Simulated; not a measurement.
# A CdS/ZnSe heterostructure: alignment and tunnelling, part 4 of 5

Aim: the band alignment of CdS/ZnSe and what a thin layer of the second crystal passes. The lead is CdS zinc blende(001) and the layer set into it ZnSe zinc blende(001), on a common net of side 4.059 Å (-3.4 % and +0.0 % against typed lattice constants near PBE's). Layer spacings come from each crystal relaxed along the normal on that net, and the joins take bond lengths estimated from both crystals. The first steps treat the bulk crystals alone.

PBE DFT, plane waves, PAW files (the session's first sound run).

So far. Step 9 (T(E) of the stack, stack CdS 12 / ZnSe 12, barrier …): At the listed wavevectors the lead's channels close after -0.86 eV and open again at +0.16 eV (grid energies). At +0.36 eV, 0.2 eV over the upper of these grid energies, the mean transmission is 0.17, and at -1.06 eV it is 1.6. In the worse lead the potential repeats within 13 meV, which the program lets pass. Step 11 (Aligning the bands): The valence offset is +0.49 eV.

## 13. Relaxing the interfaces

This step: PBE DFT, plane waves, PAW files.

The stack is relaxed at a fixed cell, since the spacings at the joins were only estimated. The total length stays as laid. The atoms in the middle of the lead are held.

Contents of input.yaml:

```yaml
crystal:
  lattice:
    - [4.059, 0.0, 0.0]
    - [0.0, 4.059, 0.0]
    - [0.0, 0.0, 35.6652701809]
  atoms:
    - { symbol: Cd, position: [0.0, 0.0, 0.0] }
    - { symbol: S, position: [0.5, 0.0, 0.0433215024] }
    - { symbol: Cd, position: [0.5, 0.5, 0.0866430049] }
    - { symbol: S, position: [0.0, 0.5, 0.1299645073] }
    - { symbol: Cd, position: [0.0, 0.0, 0.1732860097] }
    - { symbol: S, position: [0.5, 0.0, 0.2166075121] }
    - { symbol: Cd, position: [0.5, 0.5, 0.2599290146] }
    - { symbol: S, position: [0.0, 0.5, 0.303250517] }
    - { symbol: Cd, position: [0.0, 0.0, 0.3465720194] }
    - { symbol: S, position: [0.5, 0.0, 0.3898935218] }
    - { symbol: Cd, position: [0.5, 0.5, 0.4332150243] }
    - { symbol: S, position: [0.0, 0.5, 0.4765365267] }
    - { symbol: Zn, position: [0.0, 0.0, 0.5087364799] }
    - { symbol: Se, position: [0.5, 0.0, 0.5488503857] }
    - { symbol: Zn, position: [0.5, 0.5, 0.5889642916] }
    - { symbol: Se, position: [0.0, 0.5, 0.6290781974] }
    - { symbol: Zn, position: [0.0, 0.0, 0.6691921033] }
    - { symbol: Se, position: [0.5, 0.0, 0.7093060091] }
    - { symbol: Zn, position: [0.5, 0.5, 0.749419915] }
    - { symbol: Se, position: [0.0, 0.5, 0.7895338209] }
    - { symbol: Zn, position: [0.0, 0.0, 0.8296477267] }
    - { symbol: Se, position: [0.5, 0.0, 0.8697616326] }
    - { symbol: Zn, position: [0.5, 0.5, 0.9098755384] }
    - { symbol: Se, position: [0.0, 0.5, 0.9499894443] }
kpoints:
  mp_grid: { grid: [6, 6, 1] }
scf:
  occupations: { method: fixed }
  max_iter: 120
hamiltonian:
  xc: pbe
relax:
  f_tol: 0.03
  max_steps: 40
  constraints: [{ sites: [2, 3, 4, 5, 6, 7, 8, 9] }]
output:
  forces: true
```

The run is started by

```bash
$ dft run input.yaml --threads 4 --pin off --max-ram 10240MiB --backend cpu --events-out ev --progress --plain --runs-dir out
```

Numbers of over 12 decimals in the logs are rounded to 6 here.

Log:

```text
[...]
Crystal: 24 atoms, lattice volume = 587.602 Å³
Basis set: ecut = 420 eV, 11527 PW (Γ), exchange–correlation on 60×60×480 points (8 copies of the dense FFT grid, shifted against one another)
Bands: 195, of which v1, the nominal top of the filled ones, is band 162 counted from 1 (161 counted from 0)
Symmetry: 4 space group operations
[...]
k-points: 16 of 36
[...]
SCF iter   1: F=—  HF=-107684.036345 eV  |F-HF|=—  |Δ(HF+E_count)|=         —  Δρ=7.35e-4  dr2=3.81e-2  ethr=1.77e-3  ⟨swp⟩=5.0  Hψ=8793  notcnv=0  defer=481
[...]
SCF iter   6: F=-107684.038989 eV  HF=-107684.038986 eV  |F-HF|=2.63e-6  |Δ(HF+E_count)|=   1.64e-5  Δρ=1.88e-5  dr2=2.38e-6  ethr=5.91e-9  ⟨swp⟩=2.9  Hψ=8978  notcnv=0
SCF 1 converged in 6 iterations: F = -107684.038989 eV  dr2 = 2.38e-6
[...]
relax step   1: F+E_penalty+E_count = -107684.03898865 eV  Δ(F+E_penalty+E_count) = +0.000e0 eV  max|allowed force component| = 4.762e-1 eV/Å  Δτ_max = 0.0000 Å  (6 SCF iters, dr2 threshold 2.25e-5 eV, accepted)
[...]
SCF iter   6: F=-107684.072611 eV  HF=-107684.072606 eV  |F-HF|=4.73e-6  |Δ(HF+E_count)|=   2.42e-5  Δρ=3.58e-5  dr2=1.22e-5  ethr=4.37e-9  ⟨swp⟩=3.0  Hψ=11131  notcnv=0
SCF 2 converged in 6 iterations: F = -107684.072611 eV  dr2 = 1.22e-5
[...]
relax step   2: F+E_penalty+E_count = -107684.07261076 eV  Δ(F+E_penalty+E_count) = -3.362e-2 eV  max|allowed force component| = 3.138e-1 eV/Å  Δτ_max = 0.1104 Å  (6 SCF iters, dr2 threshold 1.42e-5 eV, accepted)
SCF iter   1: F=—  HF=-107684.090272 eV  |F-HF|=—  |Δ(HF+E_count)|=         —  Δρ=1.76e-3  dr2=1.48e-2  ethr=3.97e-5  ⟨swp⟩=4.7  Hψ=5865  notcnv=0  defer=495
[...]
SCF iter   6: F=-107684.086988 eV  HF=-107684.086988 eV  |F-HF|=2.58e-7  |Δ(HF+E_count)|=   1.87e-6  Δρ=1.28e-5  dr2=1.49e-6  ethr=1.90e-9  ⟨swp⟩=4.0  Hψ=10216  notcnv=0
SCF 3 converged in 6 iterations: F = -107684.086988 eV  dr2 = 1.49e-6
relax step   3: F+E_penalty+E_count = -107684.08698825 eV  Δ(F+E_penalty+E_count) = -1.438e-2 eV  max|allowed force component| = 6.119e-2 eV/Å  Δτ_max = 0.0327 Å  (6 SCF iters, dr2 threshold 6.15e-6 eV, accepted)
SCF iter   1: F=—  HF=-107684.087117 eV  |F-HF|=—  |Δ(HF+E_count)|=         —  Δρ=5.65e-4  dr2=1.26e-3  ethr=4.64e-6  ⟨swp⟩=4.9  Hψ=6022  notcnv=0  defer=496
[...]
SCF iter   6: F=-107684.087608 eV  HF=-107684.087608 eV  |F-HF|=6.01e-8  |Δ(HF+E_count)|=   3.47e-8  Δρ=2.85e-6  dr2=8.65e-8  ethr=3.09e-11  ⟨swp⟩=3.0  Hψ=10736  notcnv=0
SCF 4 converged in 6 iterations: F = -107684.087608 eV  dr2 = 8.65e-8
relax step   4: F+E_penalty+E_count = -107684.08760820 eV  Δ(F+E_penalty+E_count) = -6.199e-4 eV  max|allowed force component| = 1.569e-2 eV/Å  Δτ_max = 0.0115 Å  (6 SCF iters, accepted)
SCF converged after 6 iterations
Free energy (F): -107684.087608 eV
[...]
Internal energy: -107684.087608 eV  (E = F + TS)
E sigma→0 (E₀):  -107684.087608 eV
Fermi energy:    6.649039 eV
[...]
--- Forces (eV/Å), atoms counted from 1 ---
  atom   1  Cd    -0.00000000     0.00000000    -0.00407104
  atom   2  S      0.00000000     0.00000000     0.00510423
  atom   3  Cd     0.00000000     0.00000000     0.00988284
  atom   4  S     -0.00000000     0.00000000    -0.00080148
  atom   5  Cd     0.00000000     0.00000000     0.00062699
  atom   6  S      0.00000000     0.00000000     0.00011272
  atom   7  Cd    -0.00000000     0.00000000    -0.00072618
  atom   8  S      0.00000000     0.00000000     0.00118602
  atom   9  Cd    -0.00000000     0.00000000    -0.00249099
  atom  10  S     -0.00000000     0.00000000    -0.00900746
  atom  11  Cd    -0.00000000     0.00000000    -0.00838383
  atom  12  S      0.00000000     0.00000000     0.00443494
  atom  13  Zn    -0.00000000     0.00000000    -0.00948572
  atom  14  Se     0.00000000     0.00000000     0.01568511
  atom  15  Zn    -0.00000000     0.00000000    -0.00067458
  atom  16  Se    -0.00000000     0.00000000    -0.00301879
  atom  17  Zn     0.00000000     0.00000000     0.00461699
  atom  18  Se    -0.00000000     0.00000000    -0.00388637
  atom  19  Zn     0.00000000     0.00000000     0.00465675
  atom  20  Se    -0.00000000     0.00000000    -0.00368859
  atom  21  Zn     0.00000000     0.00000000     0.00407966
  atom  22  Se    -0.00000000     0.00000000    -0.00070001
  atom  23  Zn    -0.00000000     0.00000000    -0.00590328
  atom  24  Se     0.00000000     0.00000000     0.00249706
  max |Σ_I F_I| component: 4.50e-5 eV/Å
--- Relaxed structure (4 steps of the walk, 4 accepted, 0 SCFs on fresh bases) ---
  F+E_penalty+E_count = -107684.08760820 eV   max|allowed force component| = 1.569e-2 eV/Å
  atoms:
    - { symbol: Cd, position: [0, 0.0, 1.7812859661220622e-5] }
    - { symbol: S, position: [0.5, 0.0, 0.043320] }
    - { symbol: Cd, position: [0.5, 0.5, 0.086643] }
    - { symbol: S, position: [0.0, 0.5, 0.129965] }
    - { symbol: Cd, position: [0.0, 0.0, 0.173286] }
    - { symbol: S, position: [0.5, 0.0, 0.216608] }
    - { symbol: Cd, position: [0.5, 0.5, 0.259929] }
    - { symbol: S, position: [0.0, 0.5, 0.303250517] }
    - { symbol: Cd, position: [0.0, 0.0, 0.346572] }
    - { symbol: S, position: [0.5, 0.0, 0.389894] }
    - { symbol: Cd, position: [0.5, 0.5, 0.433145] }
    - { symbol: S, position: [1.3866209707065083e-19, 0.5, 0.476631] }
    - { symbol: Zn, position: [4.968666437317881e-18, 0.0, 0.512132] }
    - { symbol: Se, position: [0.5, 0.0, 0.552049] }
    - { symbol: Zn, position: [0.5, 0.5, 0.592023] }
    - { symbol: Se, position: [4.428411822689274e-18, 0.5, 0.632105] }
    - { symbol: Zn, position: [4.315519481249907e-18, 0.0, 0.672141] }
    - { symbol: Se, position: [0.5, 0.0, 0.712219] }
    - { symbol: Zn, position: [0.5, 0.5, 0.752265] }
    - { symbol: Se, position: [4.1076947710335655e-18, 0.5, 0.792341] }
    - { symbol: Zn, position: [4.027144401863829e-18, 0.0, 0.832400] }
    - { symbol: Se, position: [0.5, 0.0, 0.872475] }
    - { symbol: Zn, position: [0.5, 0.5, 0.912608] }
    - { symbol: Se, position: [3.4019518956964737e-18, 0.5, 0.952314] }
```

The job ended after 99 s (4 threads of Intel Xeon Platinum 8124M at 3.00GHz (Skylake/Cascade Lake), shared host; peak memory 3 GiB; 6.4 min of CPU time).

The steps of the relaxation:

| step | energy less that of the first step (eV) | largest force component (eV/Å) |
| --- | --- | --- |
| 1 | 0.0000 | 0.4762 |
| 2 | -0.0336 | 0.3138 |
| 3 | -0.0480 | 0.0612 |
| 4 | -0.0486 | 0.0157 |

Forces are held to the 4 operations that the run works with; a distortion that breaks them can't arise in this run.

The atoms that moved most (Å):

| atom | dx | dy | dz | length |
| --- | --- | --- | --- | --- |
| Zn13 | 0.000 | 0.000 | 0.121 | 0.121 |
| Se14 | 0.000 | 0.000 | 0.114 | 0.114 |
| Zn15 | 0.000 | 0.000 | 0.109 | 0.109 |
| Se16 | 0.000 | 0.000 | 0.108 | 0.108 |
| Zn17 | 0.000 | 0.000 | 0.105 | 0.105 |
| Se18 | 0.000 | 0.000 | 0.104 | 0.104 |
| Zn19 | 0.000 | 0.000 | 0.101 | 0.101 |
| Se20 | 0.000 | 0.000 | 0.100 | 0.100 |

Numbers from this step:

```
free energy  : -107684.0876 eV
Fermi energy : 6.649 eV
```

The largest force component on a free atom ends at 0.016 eV/Å.

## 14. T(E) with relaxed joins, stack CdS 12 / ZnSe 12, barrier thickness 17.52 Å

This step: PBE DFT, plane waves, PAW files; ballistic transmission by layer matching, the first crystal as both leads.

T(E) again on the relaxed positions.

Contents of input.yaml:

```yaml
crystal:
  lattice:
    - [4.059, 0.0, 0.0]
    - [0.0, 4.059, 0.0]
    - [0.0, 0.0, 35.6652701809]
  atoms:
    - { symbol: Cd, position: [0.0, 0.0, 1.78129e-05] }
    - { symbol: S, position: [0.5, 0.0, 0.043319623] }
    - { symbol: Cd, position: [0.5, 0.5, 0.0866430049] }
    - { symbol: S, position: [0.0, 0.5, 0.1299645073] }
    - { symbol: Cd, position: [0.0, 0.0, 0.1732860097] }
    - { symbol: S, position: [0.5, 0.0, 0.2166075121] }
    - { symbol: Cd, position: [0.5, 0.5, 0.2599290146] }
    - { symbol: S, position: [0.0, 0.5, 0.303250517] }
    - { symbol: Cd, position: [0.0, 0.0, 0.3465720194] }
    - { symbol: S, position: [0.5, 0.0, 0.3898935218] }
    - { symbol: Cd, position: [0.5, 0.5, 0.4331449601] }
    - { symbol: S, position: [0.0, 0.5, 0.4766312877] }
    - { symbol: Zn, position: [0.0, 0.0, 0.5121320436] }
    - { symbol: Se, position: [0.5, 0.0, 0.5520485875] }
    - { symbol: Zn, position: [0.5, 0.5, 0.5920234197] }
    - { symbol: Se, position: [0.0, 0.5, 0.6321045536] }
    - { symbol: Zn, position: [0.0, 0.0, 0.6721413094] }
    - { symbol: Se, position: [0.5, 0.0, 0.712218539] }
    - { symbol: Zn, position: [0.5, 0.5, 0.7522654765] }
    - { symbol: Se, position: [0.0, 0.5, 0.7923410006] }
    - { symbol: Zn, position: [0.0, 0.0, 0.8323998586] }
    - { symbol: Se, position: [0.5, 0.0, 0.8724748761] }
    - { symbol: Zn, position: [0.5, 0.5, 0.912608042] }
    - { symbol: Se, position: [0.0, 0.5, 0.9523143225] }
kpoints:
  mp_grid: { grid: [6, 6, 1] }
scf:
  occupations: { method: fermi_dirac, width: 0.02585 }
  max_iter: 120
hamiltonian:
  xc: pbe
output:
  eigenvalues: true
  dos: null
  transmission:
    leads: [[5, 7]]
    kpoints: [[0.0, 0.0]]
    e_range: [-2.0, 2.5]
    de: 0.06
  write_potential: true
  write_density: true
  volumetric_format: npy
checkpoint:
  write: relaxed.run
  compress: false
  write_wavefunctions: false
```

Log:

```text
[...]
Crystal: 24 atoms, lattice volume = 587.602 Å³
Basis set: ecut = 420 eV, 11527 PW (Γ)
Bands: 195, of which v1, the nominal top of the filled ones, is band 162 counted from 1 (161 counted from 0)
Symmetry: 4 space group operations
[...]
k-points: 16 of 36
[...]
SCF iter   1: F=—  HF=-107684.084204 eV  |F-HF|=—  |Δ(HF+E_count)|=         —  Δρ=7.15e-4  dr2=2.41e-2  ethr=1.77e-3  ⟨swp⟩=5.9  Hψ=10995  notcnv=0  defer=77
[...]
SCF iter   8: F=-107684.088000 eV  HF=-107684.088000 eV  |F-HF|=7.05e-8  |Δ(HF+E_count)|=   4.38e-7  Δρ=4.00e-6  dr2=6.41e-8  ethr=3.09e-11  ⟨swp⟩=9.6  Hψ=13297  notcnv=0
SCF 1 converged in 8 iterations: F = -107684.088000 eV  dr2 = 6.41e-8
[...]
transmission: 8 of 45 steps passed
transmission: 12 of 45 steps passed
[...]
transmission: 45 of 45 steps passed
SCF converged after 8 iterations
Free energy (F): -107684.088000 eV
[...]
Internal energy: -107684.088000 eV  (E = F + TS)
E sigma→0 (E₀):  -107684.088000 eV
Fermi energy:    7.077664 eV
[...]
--- Band table (eV; the first three rows and the last of 16) ---
  k-point 0: bands = [... 158 lower, 6.4008, 6.4090, 6.5853, 6.6490, 7.4992, 8.2059, 8.2721, 9.2571, ... 29 higher]
  k-point 1: bands = [... 158 lower, 6.2718, 6.3260, 6.3914, 6.5128, 8.4131, 8.6864, 8.9866, 9.3353, ... 29 higher]
  k-point 2: bands = [... 158 lower, 5.9341, 6.0434, 6.1512, 6.2562, 9.1489, 9.1959, 9.3584, 9.5337, ... 29 higher]
  k-point 15: bands = [... 158 lower, 4.5525, 4.5532, 4.5553, 4.5985, 9.7359, 9.7469, 10.0847, 10.0885, ... 29 higher]
--- Transmission ---
  basis      : 145 plane waves across, 45 finite elements along
  points     : 1, as listed
[...]
channels       : 0.000000e0 a spin
[...]
slowest decay  : 0.0835 /Å at (0.0000, 0.0000)
  junction   : crystal 0 to crystal 0, 10.74 to 43.32 Å
    transmission   : 0.000000e0 a spin
[...]
```

Wall time 48 s (4 threads); peak memory 3.2 GiB.

This step gave:

```yaml
free_energy: -107684.0880 eV
fermi_energy: 7.078 eV
potential_step_in_the_lower_lead: 2.5 meV
```

One spin. The transmission, mean over the listed wavevectors by energy, zero at the Fermi level:

energy (eV), transmission, mean over the listed wavevectors and a bar:
```
    -2.00       2.50 ##########################
    -1.82       2.09 #####################
    -1.70       2.52 ##########################
    -1.58       2.93 ##############################
    -1.52       2.61 ###########################
    -1.40       2.15 ######################
    -1.22       2.26 #######################
    -1.10       2.85 #############################
    -1.04       2.56 ##########################
    -0.92       0.89 #########
    -0.74       0.00 
    -0.62       0.00 
    -0.44       0.00 
    -0.32       0.00 
    -0.14       0.00 
    -0.02       0.00 
     0.04       0.00 
     0.16       0.00 
     0.34       0.12 #
     0.46       0.28 ###
     0.64       0.52 #####
     0.82       0.73 #######
     0.94       0.84 #########
     1.12       0.94 ##########
     1.24       0.98 ##########
     1.42       1.00 ##########
     1.54       1.00 ##########
     1.72       0.99 ##########
     1.90       0.99 ##########
     2.02       0.99 ##########
     2.20       1.00 ##########
     2.32       1.00 ##########
     2.50       0.97 ##########
```

At the listed wavevectors the lead's channels close after -0.80 eV and open again at +0.28 eV (grid energies). At +0.48 eV, 0.2 eV over the upper of these grid energies, the mean transmission is 0.31, and at -1.00 eV it is 1.7. In the worse lead the potential repeats within 2.5 meV, which the program lets pass.

## 15. Band offsets on the relaxed joins

This step: Band offsets by the line-up of averaged potentials, PBE DFT, plane waves, PAW files.

The spacings at the joins set the interface dipole, so the alignment is repeated on the relaxed stack.

Contents of align.yaml:

```yaml
offset:
  left: { bulk: { run: CdS.run }, window: [5.276, 11.324], period: 3.0901 }
  right: { bulk: { run: ZnSe.run }, window: [23.328, 29.051], period: 2.8613 }
  interface: { run: relaxed.run, axis: 3 }
```

The run is started by

```bash
$ dft align-bands align.yaml -- --threads 4 --pin off
```

Log:

```text
valence offset +0.330 eV, conduction offset +0.477 eV (right less left)
[...]
line-up +0.1136 eV
```

Elapsed: 0.1 s, on 4 threads.

This step gave:

```yaml
valence_band_offset: 0.3301 eV
conduction_band_offset: 0.4768 eV
line_up_of_the_mean_potentials: 0.1136 eV
climb_of_the_potential_across_the_left_window: -9.00e-4 eV
climb_of_the_potential_across_the_right_window: 0.006590 eV
```

The valence offset is +0.33 eV. Inside the windows the averaged potential varies by 0.0068 eV at most, within the program's limit of 0.03 eV. By hand: the valence edge lies +1.154 eV from the mean potential in the first crystal and +1.371 eV in the second, and the means differ by +0.114 eV across the join, so the offset is (+1.371) − (+1.154) + (+0.114) = +0.330 eV.

## 16. The same cell, other settings

This step: PBE DFT, plane waves, PAW files; ballistic transmission by layer matching, the first crystal as both leads; changed: output.transmission.temperature = 0.5.

System of this step: CdS (12) / ZnSe (2). The cell holds 14 atoms: 6 Cd, 6 S, 1 Zn and 1 Se. Cell: a = 4.059 Å, b = 4.059 Å, c = 21.551 Å, α = 84.6°, β = 84.6°, γ = 90.0°. Regions: 0: CdS, 12 atoms (6 Cd and 6 S); 1: ZnSe, 2 atoms (1 Zn and 1 Se). The structure's axis is c.

This run repeats an earlier one, its twin (the barrier run, CdS 12 / ZnSe 2), with one setting changed (output.transmission.temperature; files written aside). The setting was drawn as a possible misstep, on purpose. Where the input is shown as a difference, that is against the step before, not the twin.

Contents of input.yaml:

```yaml
crystal:
  lattice:
    - [4.059, 0.0, 0.0]
    - [0.0, 4.059, 0.0]
    - [2.0295, 2.0295, 21.3585372764]
  atoms:
    - { symbol: Cd, position: [0.0, 0.0, 0.0] }
    - { symbol: S, position: [0.4638300819, -0.0361699181, 0.0723398362] }
    - { symbol: Cd, position: [0.4276601638, 0.4276601638, 0.1446796725] }
    - { symbol: S, position: [-0.1085097543, 0.3914902457, 0.2170195087] }
    - { symbol: Cd, position: [-0.1446796725, -0.1446796725, 0.2893593449] }
    - { symbol: S, position: [0.3191504094, -0.1808495906, 0.3616991811] }
    - { symbol: Cd, position: [0.2829804913, 0.2829804913, 0.4340390174] }
    - { symbol: S, position: [-0.2531894268, 0.2468105732, 0.5063788536] }
    - { symbol: Cd, position: [-0.2893593449, -0.2893593449, 0.5787186898] }
    - { symbol: S, position: [0.174470737, -0.325529263, 0.6510585261] }
    - { symbol: Cd, position: [0.1383008189, 0.1383008189, 0.7233983623] }
    - { symbol: S, position: [-0.3978690993, 0.1021309007, 0.7957381985] }
    - { symbol: Zn, position: [-0.4247534316, -0.4247534316, 0.8495068632] }
    - { symbol: Se, position: [0.0417547316, -0.4582452684, 0.9164905369] }
kpoints:
  mp_grid: { grid: [6, 6, 1] }
scf:
  occupations: { method: fermi_dirac, width: 0.02585 }
  max_iter: 120
hamiltonian:
  xc: pbe
output:
  eigenvalues: true
  transmission:
    leads: [[5, 7]]
    kpoints: [[0.0, 0.0]]
    e_range: [-2.0, 2.5]
    de: 0.06
    temperature: 0.5
  write_potential: true
  write_density: true
  volumetric_format: npy
```

The run is started by

```bash
$ dft run input.yaml --threads 4 --pin off --max-ram 10240MiB --backend cpu --events-out ev --progress --plain --runs-dir out
```

Log:

```text
Error: invalid value for `output.transmission.temperature`: must be finite and ≥ 1.2; got 0.5 K
```

Wall time 0.09 s (4 threads); peak memory 0.12 GiB.

The program refused the input before any cycle.

The program's message: “Error: invalid value for `output.transmission.temperature`: must be finite and ≥ 1.2; got 0.5 K”

The change that led to it: output.transmission.temperature = 0.5.

[end of part 4 of 5]

[Logs are printed without paths, hosts, clocks, repeated set-up lines and the standing remarks that a program may print on its own settings, such as how far it seeks lower states.]

[Hosts, paths, dates, database ids (printed as entryN), source tags and the programs' standing remarks are cut or masked in the printed files.]
